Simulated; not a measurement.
Entries from a set of simulations; values are calculated unless marked as measured.

Lattice dynamics of KSrBr3 (built on the sites of a database entry of CsPbBr3). It takes space group Pm-3m (No. 221, cubic). The conventional cell has a = 5.873 Å, b = 5.873 Å, c = 5.873 Å, α = 90.00°, β = 90.00°, γ = 90.00°. Nearest to K lie 12 Br at 4.15 Å. Nearest to Sr lie 6 Br at 2.94 Å. Br has 2 Sr at 2.94 Å and 4 K at 4.15 Å nearest. Farther neighbours and most contacts between anions are not listed. The calculation used DFT PBEsol, scalar-relativistic, plane waves, PseudoDojo norm-conserving pseudopotentials, with cutoff 1006.82 eV, 4×4×4 k-mesh, 2×2×2 q-mesh, fixed occupations in one of its runs. The space group (within 0.01 Å) is Pm-3m and the volume per atom is 40.5 Å³. The gap on the k-mesh is 3.73 eV. The highest optical mode at the zone centre (no LO-TO term) is 180 cm⁻¹. The top of the zone-centre spectrum with the field is 209 cm⁻¹, the lowest optical zone-centre mode is -55.5 cm⁻¹ and the mean high-frequency dielectric constant is 2.74. The largest Born charge (third of the trace) is 2.41 e, the lowest mode on the q mesh (acoustic modes at Γ apart) is -55.5 cm⁻¹ and the highest frequency on the path or at a solved wavevector is 209 cm⁻¹. For “imaginary modes on the 2×2×2 q mesh” the answer is yes. It took 2 runs, 6.1 min in all on 8 threads of Arm Neoverse N1, shared host (the runs of this entry). Modes are clearly imaginary (beyond 10i cm⁻¹) at 4 of the 4 irreducible wavevectors, most at Γ (55.5i cm⁻¹), so this structure is not a minimum of the energy. Without the field, the optical modes at Γ span -56 to 180 cm⁻¹ (negative means imaginary). The structure was built from a prototype and need not be the compound's stable phase. The program's warnings: vibrations at or below zero. The starting cell was built on a prototype and not taken from a measurement, so the phase need not exist. With the macroscopic field of the longitudinal modes the top of the zone-centre spectrum lies at 209 cm⁻¹, against 180 cm⁻¹ without it. These are harmonic frequencies at zero temperature: anharmonic shifts, linewidths and thermal expansion are left out.

[Hosts, paths, dates, database ids (printed as entryN), source tags and the programs' standing remarks are cut or masked in the printed files.]
